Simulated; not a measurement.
**One crystal, many levels of theory: GeH/GeH (chair bilayer)**

Wanted: a ladder of band gaps for GeH/GeH (chair bilayer), from density functionals to G0W0.

Main program and level: unnamed code; density functionals, hybrids and G0W0, plane waves, PAW.

### Step 1. Set-up

The cell holds 8 atoms: 4 Ge and 4 H. Its edges and angles: a = 4.003 Å, b = 4.003 Å, c = 39.800 Å, α = 90.0°, β = 90.0°, γ = 120.0°. Regions: layer 1 (GeH), 4 atoms (2 Ge and 2 H); layer 2 (GeH), 4 atoms (2 Ge and 2 H). Vacuum lies along c.

The structure was relaxed with PBEsol-D3(BJ). The runs that relaxed it are not among those shown. The Coulomb interaction is cut off across the vacuum.

The logs state that the PAW files were generated under PBE.

### Step 2. PBEsol on the 6×6×1 mesh

Levels along a band path and on the mesh show where this functional puts the band edges.

This step: DFT, PBEsol, plane waves, PAW; PAW set soft_1.

Input file input.yaml:

```yaml
crystal:
  lattice:
    - [4.0028251011, 0.0, 0.0]
    - [-2.0014125505, 3.4665482244, 0.0]
    - [0.0, 0.0, 39.8]
  atoms:
    - { symbol: Ge, position: [0.3333333333, 0.6666666667, 0.4530991326] }
    - { symbol: Ge, position: [0.6666666667, 0.3333333333, 0.434800514] }
    - { symbol: H, position: [0.3333333333, 0.6666666667, 0.4918624217] }
    - { symbol: H, position: [0.6666666667, 0.3333333333, 0.3959434081] }
    - { symbol: Ge, position: [0.3333333333, 0.6666666667, 0.5651946197] }
    - { symbol: Ge, position: [0.0, 0.0, 0.5468925416] }
    - { symbol: H, position: [0.3333333333, 0.6666666667, 0.6040565919] }
    - { symbol: H, position: [0.0, 0.0, 0.5080985572] }
  periodic: [true, true, false]
kpoints:
  mp_grid: { grid: [6, 6, 1] }
  band_path:
    path:
      - [0, 0, 0]
      - [0.5, 0, 0]
      - [0.3333333333333, 0.3333333333333, 0]
      - [0, 0, 0]
    npoints: 10
hamiltonian:
  xc: pbesol
  pseudopotentials: { kind: paw, paw: { folder: soft_1 }, xc_functional: pbe }
scf:
  occupations: { method: fermi_dirac, width: 0.02 }
  n_extra_bands: 6
output:
  eigenvalues: true
  write_density: true
  write_potential: true
  elf: true
  volumetric_format: npy
```

On the command line:

```
$ dft run input.yaml --threads 4 --pin off --max-ram 17510MiB --backend cpu --events-out ev --progress --plain --runs-dir out
```

Numbers of over 12 decimals in the logs are rounded to 6 here.

What it wrote:

```text
scf.n_extra_bands = 6 over 30 filled bands (N_el = 60.0): the run solves 36 bands
Engine: dft, aarch64-unknown-linux-gnu
Pseudopotentials: kind: paw
Pseudopotential: Ge, paw, valence charge 14, recommended cutoff 420 eV (normal), soft_1/Ge.paw
Pseudopotential: H, paw, valence charge 1, recommended cutoff 420 eV (normal), soft_1/H.paw
Functional definition: PBEsol
  exchange = pbesol_x
  correlation = pbesol_c
Crystal: 8 atoms, lattice volume = 552.264 Å³
Basis set: ecut = 420 eV, 10897 PW (Γ)
Bands: 36, of which v1, the nominal top of the filled ones, is band 30 counted from 1 (29 counted from 0)
Symmetry: 6 space group operations
Space group: P3m1 (ITA 156), of the structure as read, at distance tolerance 8.2e-5 Å
k-points: 7 of 36 (time reversal used)
Non-local potential: Ge, projectors of the file, l = 0: 2, l = 1: 2, l = 2: 3, l = 3: 1
Non-local potential: H, projectors of the file, l = 0: 2, l = 1: 1
PAW form: soft (Blöchl's): semilocal exchange-correlation on the pseudo side does not see the compensation charge
PAW frozen core: Ge, regenerated for the run's functional, and the local potential with it (the file was generated under x = pbe(κ = 0.804, μ = 0.219515), c = pbe(β = 0.066725))
PAW one-centre angular grid: Ge, 590 points (default); XC on 64 Gauss nodes
PAW one-centre angular grid: H, 110 points (default); XC on 64 Gauss nodes
Initial density: superposition of atomic densities (neutral atoms: chi_scale 0, normalization atom)
Initial wavefunctions: pseudopotential atomic-orbital guess
Functional: x = pbesol(κ = 0.804, μ = 0.123457), c = pbesol(β = 0.046)
SCF iter   1: F=—  HF=-17076.490907 eV  |F-HF|=—  |Δ(HF+E_count)|=         —  Δρ=2.64e-2  dr2=3.20e0  ethr=3.10e-3  ⟨swp⟩=10.7  Hψ=1330  notcnv=0
preconditioner: auto → Resta (q_TF=auto, 1.885 Å⁻¹)  ε∞=1.3  [insulator: Δε(μ)=1.165 eV  Ē_g=21.539 eV  σ=0.020 eV  W_gap=1.00  n_scr=64 (ndim 8)  ℏωp=12.2 eV  f_vac=0.737  D(μ)=0.00/eV (n_scr^D=0)  ε∞_Penn≈1.3  vacuum switching on, ρ_ref=3.4e-2 e/Å³]
SCF iter   2: F=—  HF=-17075.715987 eV  |F-HF|=—  |Δ(HF+E_count)|=   7.75e-1  Δρ=1.11e-2  dr2=5.91e-1  ethr=3.10e-3  ⟨swp⟩=3.3  Hψ=411  notcnv=0  defer=10
SCF iter   3: F=—  HF=-17075.652562 eV  |F-HF|=—  |Δ(HF+E_count)|=   6.34e-2  Δρ=3.44e-3  dr2=4.19e-1  ethr=9.84e-4  ⟨swp⟩=4.0  Hψ=429  notcnv=0  defer=10
SCF iter   4: F=—  HF=-17075.572566 eV  |F-HF|=—  |Δ(HF+E_count)|=   8.00e-2  Δρ=1.10e-3  dr2=5.62e-3  ethr=6.99e-4  ⟨swp⟩=4.3  Hψ=402  notcnv=0  defer=10
SCF iter   5: F=—  HF=-17075.572362 eV  |F-HF|=—  |Δ(HF+E_count)|=   2.04e-4  Δρ=3.50e-4  dr2=5.91e-4  ethr=9.36e-6  ⟨swp⟩=3.3  Hψ=435  notcnv=0  defer=10
SCF iter   6: F=—  HF=-17075.572616 eV  |F-HF|=—  |Δ(HF+E_count)|=   2.53e-4  Δρ=1.67e-4  dr2=1.09e-3  ethr=9.85e-7  ⟨swp⟩=3.3  Hψ=503  notcnv=0  defer=10
SCF iter   7: F=—  HF=-17075.572450 eV  |F-HF|=—  |Δ(HF+E_count)|=   1.65e-4  Δρ=4.43e-5  dr2=8.50e-6  ethr=9.85e-7  ⟨swp⟩=2.6  Hψ=328  notcnv=0  defer=10
SCF iter   8: F=—  HF=-17075.572467 eV  |F-HF|=—  |Δ(HF+E_count)|=   1.69e-5  Δρ=1.19e-5  dr2=8.15e-7  ethr=1.42e-8  ⟨swp⟩=3.7  Hψ=564  notcnv=0  defer=10
SCF iter   9: F=-17075.572467 eV  HF=-17075.572467 eV  |F-HF|=5.17e-8  |Δ(HF+E_count)|=   2.33e-7  Δρ=3.94e-6  dr2=6.70e-8  ethr=1.67e-10  ⟨swp⟩=15.4  Hψ=1224  notcnv=0
SCF 1 converged in 9 iterations: F = -17075.572467 eV  dr2 = 6.70e-8
[...]
NSCF: frozen V_eff on 31 k-points
WARN: The output density's exchange-correlation potential varies sharply where the density is thin. Do not read a vacuum level from v_tot or v_xc, or from such a field of the output density. On a cell that repeats whose density bears no net charge and no dipole along the vacuum's axis use v_es (v_loc + v_h of the components); under efield.dipole_correction with no amplitude use v_es + v_field, which holds any externa [...]
SCF converged after 9 iterations
Free energy (F): -17075.572467 eV
Harris-Foulkes:  -17075.572467 eV  (|F-HF|=5.17e-8)
Internal energy: -17075.572467 eV  (E = F + TS)
E sigma→0 (E₀):  -17075.572467 eV
Fermi energy:    -4.281980 eV
--- Per-component energies (eV) ---
  E_band       = -1346.373528
  E_kinetic    = 423.041933
  E_local      = -180285.048740  (includes V_loc(G=0)·N_el)
  E_nonlocal   = 884.015972
  E_hartree    = 89556.326587
  E_xc         = -317.328605
  E_vxc        = -303.588343  (∫ρ·V_xc dr)
  E_paw        = -7896.195708  (= ΣΔE_a)
  E_vpaw       = -1177.448541  (= ΣTr[D̂ρ^β])
  E_aug_tail   = -0.003552  (compensation charges beyond the density's cutoff)
  E_ewald      = 80555.947895
  E_core_change = 3.671751  (= ΣΔE_core)
  E_smearing   = -0.000000  (= −TS)
  E_closure    = 0.000000  (closes the sum)
  Σ components = -17075.572467   (vs F -17075.572467, Δ=0.00e0)
--- Band table (eV; the first three rows and the last of 7) ---
  k-point 0: bands = [... 26 lower, -4.9259, -4.9259, -4.8311, -4.8311, -3.7469, -3.4376, -1.1183 (-1.1183°), -0.7862, ... 2 higher]
  k-point 1: bands = [... 26 lower, -6.9296, -6.3414, -5.4858, -5.3625, -2.4288, -2.3149, -1.1510 (-1.1510°), -0.5977 (-0.5978°), ... 2 higher]
  k-point 2: bands = [... 26 lower, -7.5319, -7.1765, -6.2418, -6.1040, -2.9395, -2.6320, -1.2350, -0.3353 (-0.3353°), ... 2 higher]
  k-point 6: bands = [... 26 lower, -8.3435, -7.8988, -7.7495, -7.5160, -1.2685, -1.0952, -0.8999, 0.2969, ... 2 higher]
  ° read free of the cell's end (the report's vacuum.weakly_bound_levels)
```

Elapsed: 12 s, on 4 threads of Arm Neoverse V1, shared host; peak memory 0.98 GiB; 45 s of CPU time.

This step gave:

```
filled bands                    : 30
gap                             : 1.084 eV
valence top at                  : Γ
conduction bottom at            : Γ
least direct gap                : 1.084 eV
cell height                     : 39.8 Å
thickness between outer atoms   : 8.283 Å
ionisation potential (top face) : 4.800 eV
electron affinity (top face)    : 3.716 eV
```

Over mesh and path the gap is 1.084 eV, direct, at k = Γ. The program's warnings for this run: xc potential rough in thin density.

### Step 3. PBEsol+SOC on the 6×6×1 mesh

This run has two-component orbitals with spin-orbit coupling.

This step: DFT, PBEsol with spin-orbit coupling, plane waves, PAW; PAW set soft_1.

input.yaml, the sections that differ from step 2:

```yaml
kpoints:
  mp_grid: { grid: [6, 6, 1] }
  band_path:
    path: [[0.0, 0.0, 0.0], [0.5, 0.0, 0.0], [0.3333333333, 0.3333333333, 0.0]]
    npoints: 1
hamiltonian:
  xc: pbesol
  pseudopotentials: { kind: paw_fr, paw: { folder: soft_1 }, xc_functional: pbe }
scf:
  occupations: { method: fermi_dirac, width: 0.02 }
  n_extra_bands: 12
magnetization:
  noncollinear: true
  spin_orbit: true
# crystal, output: as in step 2
```

What it wrote:

```text
[...]
non-collinear run that drives no moment, with spin-orbit: no starting moment large enough to seed its density (crystal.atoms[].spin), no starting occupations that ask for one, no magnetisation constraint and no magnetic field, so the semilocal B_xc is pinned to zero
Crystal: 8 atoms, lattice volume = 552.264 Å³
Basis set: ecut = 420 eV, 10897 PW (Γ)
Bands: 72, of which v1, the nominal top of the filled ones, is band 60 counted from 1 (59 counted from 0)
Symmetry: 6 space group operations + 6 with time reversal
[...]
k-points: 7 of 36 (time reversal used)
Projection manifold: j_resolved (fully-relativistic pseudo-atomic orbitals)
[...]
SCF iter   1: F=—  HF=-17076.870030 eV  |F-HF|=—  |Δ(HF+E_count)|=         —  Δρ=2.64e-2  dr2=3.20e0  dr2_m=0.00e0 (ungated)  ethr=3.10e-3  |M|=0.00e0 ∫|m|=0.00e0 μB  |m|>n=0.0e0 m-floor=0.0e0 τ_xc=0.0e0  β_m=0.30  ⟨swp⟩=10.3  Hψ=2767  notcnv=0
[...]
site 4: m = (+0.0000, +0.0000, +0.0000) μB, |m| = 0.0000 μB  (R = 0.64 Å)
  site 5: m = (+0.0000, +0.0000, +0.0000) μB, |m| = 0.0000 μB  (R = 0.64 Å)
  site 6: m = (+0.0000, +0.0000, +0.0000) μB, |m| = 0.0000 μB  (R = 0.64 Å)
  site 7: m = (+0.0000, +0.0000, +0.0000) μB, |m| = 0.0000 μB  (R = 0.64 Å)
Free energy (F): -17075.949092 eV
[...]
Internal energy: -17075.949092 eV  (E = F + TS)
E sigma→0 (E₀):  -17075.949092 eV
Fermi energy:    -4.239226 eV
[...]
--- Band table (eV; the first three rows and the last of 7) ---
  k-point 0: bands = [... 56 lower, -4.8292, -4.8292, -4.7335, -4.7335, -3.7452, -3.7452, -3.4372, -3.4372, ... 8 higher]
  k-point 1: bands = [... 56 lower, -5.4834, -5.4831, -5.3604, -5.3595, -2.4309, -2.4282, -2.3145, -2.3141, ... 8 higher]
  k-point 2: bands = [... 56 lower, -6.2406, -6.2395, -6.1025, -6.1014, -2.9398, -2.9371, -2.6319, -2.6300, ... 8 higher]
  k-point 6: bands = [... 56 lower, -7.7561, -7.7372, -7.5145, -7.5136, -1.2734, -1.2617, -1.0966, -1.0928, ... 8 higher]
  ° read free of the cell's end (the report's vacuum.weakly_bound_levels)
[key lines of the parts left out:]
SCF converged after 10 iterations
Magnetization: |M| = 0.0000 μB,  M = (+0.0000, +0.0000, +0.0000) μB
```

Wall time 46 s (4 threads); peak memory 2.9 GiB.

Numbers from this step:

* gap: 0.9883 eV
* valence top at: Γ
* conduction bottom at: Γ
* least direct gap: 0.9883 eV
* cell height: 39.8 Å
* thickness between outer atoms: 8.283 Å
* ionisation potential (top face): 4.703 eV
* electron affinity (top face): 3.715 eV

Over mesh and listed points the gap is 0.988 eV, direct, at k = Γ. PBEsol+SOC against PBEsol: 0.988 − 1.084 = −0.096 eV, with the same mesh, set of files (read in its fully relativistic form for the spin-orbit run) and cutoff, and both edges at the same k points. The spin-orbit run sees mesh and listed points alone, so its gap is an upper bound: the coupling can move an edge off these points, the more so as this crystal has no centre of inversion, and the change over the zone, its sign included where it is small, is not known. The program's warnings for this run: xc potential rough in thin density.

### Step 4. HSE06 on the 3×3×1 mesh

HSE06 mixes in a quarter of exact exchange at short range.

This step: DFT, HSE06, plane waves, PAW; PAW set soft_1.

input.yaml, as its differences from that of step 3:

```diff
@@ -16,3 +16,3 @@
 kpoints:
-  mp_grid: { grid: [6, 6, 1] }
+  mp_grid: { grid: [3, 3, 1] }
   band_path:
@@ -21,10 +21,7 @@
 hamiltonian:
-  xc: pbesol
-  pseudopotentials: { kind: paw_fr, paw: { folder: soft_1 }, xc_functional: pbe }
+  xc: hse06
+  pseudopotentials: { kind: paw, paw: { folder: soft_1 } }
 scf:
-  occupations: { method: fermi_dirac, width: 0.02 }
-  n_extra_bands: 12
-magnetization:
-  noncollinear: true
-  spin_orbit: true
+  occupations: { method: fixed }
+  n_extra_bands: 6
 output:
```

What it wrote:

```text
[...]
davidson cushion auto → on  (no smearing: the cushion is to keep the highest requested band from converging to the state above it; pin scf.eigensolver.cushion to override)
Crystal: 8 atoms, lattice volume = 552.264 Å³
Basis set: ecut = 420 eV, 10897 PW (Γ)
Bands: 36, of which v1, the nominal top of the filled ones, is band 30 counted from 1 (29 counted from 0)
Symmetry: 6 space group operations
[...]
k-points: 3 of 9 (time reversal used)
[...]
Internal energy: -17245.553014 eV  (E = F + TS)
E sigma→0 (E₀):  -17245.553014 eV
Fermi energy:    -5.239347 eV
[...]
--- Band table (eV) ---
  k-point 0: bands = [... 26 lower, -5.3293, -5.3293, -5.2393, -5.2393, -3.2020, -2.9645, -0.8355, -0.4932, ... 2 higher]
  k-point 1: bands = [... 26 lower, -8.3003, -7.8927, -6.7297, -6.5921, -2.4706, -2.1786, -0.7529, 0.0795, ... 2 higher]
  k-point 2: bands = [... 26 lower, -8.9336, -8.6691, -8.4117, -8.2591, -0.7866, -0.5793, -0.3634, 0.8291, ... 2 higher]
  the weakly bound empty levels are not read free of the cell's end (exact_exchange)
[key lines of the parts left out:]
Free energy (F): -17245.553014 eV
```

Elapsed: 76 s, on 4 threads; peak memory 1.3 GiB; 4.8 min of CPU time.

This step gave:

```
gap                             : 2.037 eV
valence top at                  : Γ
conduction bottom at            : Γ
least direct gap                : 2.037 eV
ionisation potential (top face) : 5.216 eV
electron affinity (top face)    : 3.178 eV
exact-exchange fraction         : 0.25
```

Over mesh and listed points the gap is 2.037 eV, direct, at k = Γ. HSE06 against PBEsol: 2.037 − 1.084 = +0.953 eV. The runs also differ in mesh (6×6×1 and 3×3×1), so how much of this comes from the functional alone is not known. The program's warnings for this run: xc potential rough in thin density.

### Step 5. G0W0@PBEsol, 6×6×1 mesh, 511 empty bands, screening to 55 eV, PAW set soft_1 files

G0W0 replaces the xc potential by a self-energy built once from the orbitals of the start. Levels are corrected in the window of bands that the input names, at points of the mesh.

This step: G0W0 on PBEsol, plane waves, PAW; PAW set soft_1.

input.yaml, as its differences from that of step 4:

```diff
@@ -16,17 +16,14 @@
 kpoints:
-  mp_grid: { grid: [3, 3, 1] }
-  band_path:
-    path: [[0.0, 0.0, 0.0], [0.5, 0.0, 0.0], [0.3333333333, 0.3333333333, 0.0]]
-    npoints: 1
+  mp_grid: { grid: [6, 6, 1] }
 hamiltonian:
-  xc: hse06
-  pseudopotentials: { kind: paw, paw: { folder: soft_1 } }
+  xc: pbesol
+  pseudopotentials: { kind: paw, paw: { folder: soft_1 }, xc_functional: pbe }
 scf:
   occupations: { method: fixed }
-  n_extra_bands: 6
-output:
-  eigenvalues: true
-  write_density: true
-  write_potential: true
-  elf: true
-  volumetric_format: npy
+  convergence: { dr2_threshold: 1.0e-10 }
+gw:
+  n_empty_bands: 511
+  ecut_chi: 55.0
+  qp_bands: [v2, c2]
+  qp_kpoints: band_edges
+  screening: { model: contour_deformation }
```

What it wrote:

```text
[...]
Crystal: 8 atoms, lattice volume = 552.264 Å³
Basis set: ecut = 420 eV, 10897 PW (Γ)
Bands: 38, of which v1, the nominal top of the filled ones, is band 30 counted from 1 (29 counted from 0)
Symmetry: 6 space group operations
[...]
k-points: 7 of 36 (time reversal used)
[...]
1    32     -2.3149    -8.7086    -3.4423   -12.7151  0.7206    -1.7239    -1.7507  root
[...]
3    29     -6.5337   -15.1191     1.6785   -13.0763  0.7014    -6.9080    -6.8980  root
     3    30     -6.3930   -15.2246     1.6419   -13.2282  0.7035    -6.7564    -6.7476  root
     3    31     -3.0916    -8.1974    -3.3694   -12.0797  0.7267    -2.5591    -2.5787  root
     3    32     -2.8704    -7.8603    -3.4025   -11.7275  0.7247    -2.3891    -2.4057  root
[key lines of the parts left out:]
SCF converged after 12 iterations
Free energy (F): -17075.572467 eV
Fermi energy:    -4.831066 eV
```

The job ended after 9.6 min (4 threads; peak memory 7.1 GiB; 37 min of CPU time).

This step gave:

```yaml
bands_summed: 541
plane_waves_in_the_screening_matrix: 559
g0w0_gap_over_the_corrected_points: 2.059 eV
k_of_the_valence_top: 0, 0, 0
k_of_the_conduction_bottom: 0, 0, 0
starting_gap_on_the_mesh: 1.084 eV
z_at_the_valence_top: 0.7181
z_at_the_conduction_bottom: 0.7273
least_direct_g0w0_gap_over_the_corrected_points: 2.059 eV
```

Over 4 of 7 irreducible mesh points the G0W0 gap is 2.059 eV, direct, at k = Γ. The PBEsol gap of this run on the mesh is 1.084 eV. The two states that bound the G0W0 gap lie that far apart at the start, so the correction of the gap is 2.059 − 1.084 = +0.975 eV.

### Step 6. All levels together

Each gap is the least one over the points named; times are wall times on shared hosts, not benchmarks. A G0W0 time includes the run's own self-consistent start. Runs with listed points see these and the mesh alone, so an edge that moves elsewhere is missed. Rows marked * are further runs, not shown as steps, whose inputs differ from the G0W0 step on the same start in the columns given; solver thresholds can differ too. Rows marked ? have an edge level that the program doubts.

```
        level   mesh       files, cutoff  bands summed, screening                          points  gap (eV)  valence top  conduction bottom  least direct gap (eV)     time
       PBEsol  6×6×1  soft_1 PAW, 420 eV                        -                   mesh and path     1.084            Γ                  Γ                  1.084     12 s
   PBEsol+SOC  6×6×1  soft_1 PAW, 420 eV                        -          mesh and listed points     0.988            Γ                  Γ                  0.988     46 s
        HSE06  3×3×1  soft_1 PAW, 420 eV                        -          mesh and listed points     2.037            Γ                  Γ                  2.037     76 s
G0W0@PBEsol*?  6×6×1  soft_1 PAW, 420 eV               236, 30 eV  4 of 7 irreducible mesh points     1.894            Γ                  Γ                  1.894  1.9 min
  G0W0@PBEsol  6×6×1  soft_1 PAW, 420 eV               541, 55 eV  4 of 7 irreducible mesh points     2.059            Γ                  Γ                  2.059  9.6 min
```

### Step 7. Outcome

* PBEsol, over mesh and path: 1.084 eV
* PBEsol+SOC, over mesh and listed points: 0.988 eV
* HSE06, over mesh and listed points: 2.037 eV
* G0W0@PBEsol (541 bands, 6×6×1), over 4 of 7 irreducible mesh points: 2.059 eV
* known limits: finite bands, screening cutoff and k mesh; no spin-orbit coupling in G0W0; screening cutoff under 40 eV in some runs

The rows run from 0.988 eV (PBEsol+SOC) to 2.059 eV (G0W0@PBEsol (541 bands, 6×6×1)). They differ in mesh, bands and screening cutoff of G0W0 and the points over which the gap was sought as well as in level, so only pairs that share these are like for like. PBEsol+SOC against PBEsol: 0.988 − 1.084 = −0.096 eV, with the same mesh, set of files (read in its fully relativistic form for the spin-orbit run) and cutoff, and both edges at the same k points. The spin-orbit run sees mesh and listed points alone, so its gap is an upper bound: the coupling can move an edge off these points, the more so as this crystal has no centre of inversion, and the change over the zone, its sign included where it is small, is not known. G0W0@PBEsol (541 bands, 6×6×1) moves the gap of its own start on the mesh by 2.059 − 1.084 = +0.975 eV, between the same two levels. Both edges that PBEsol shows over mesh and path lie at k points where levels were corrected. Levels at other points were not corrected, so a lower G0W0 gap elsewhere in the zone is not ruled out. What spin-orbit coupling does to the G0W0 levels was not computed, so no sum with the G0W0 gap is formed. For G0W0@PBEsol: from 236 bands and 30 eV to 541 bands and 55 eV the gap moves by 2.059 − 1.894 = +0.165 eV; bands and screening cutoff rise together, so their parts are not told apart. Two runs can't test a law of convergence, so the limit is not known. The G0W0 runs are scalar-relativistic. No pair of G0W0 runs that differ in the mesh alone is shown (6×6×1 is a supercell whose nearest images lie 24 Å apart), so the error from the mesh is not known here. G0W0 is shown with one set of atomic data (soft_1 PAW), so the error from the files is not known here. A screening cutoff under 40 eV is crude: G0W0@PBEsol with 236 bands at 30 eV.

[Paths, hosts, dates, memory and timing lines, banners, echoed tables and standing remarks are left out of the program output.]

[Logs are printed without paths, hosts, clocks, repeated set-up lines and the standing remarks that a program may print on its own settings, such as how far it seeks lower states.]

[Runs of the session that timed out or met a known fault of the program may be left out.]

[Cells called generated may have been cut or substituted from an entry of the Crystallography Open Database or the Materials Project.]

[Hosts, paths, dates, database ids (printed as entryN), source tags and the programs' standing remarks are cut or masked in the printed files.]
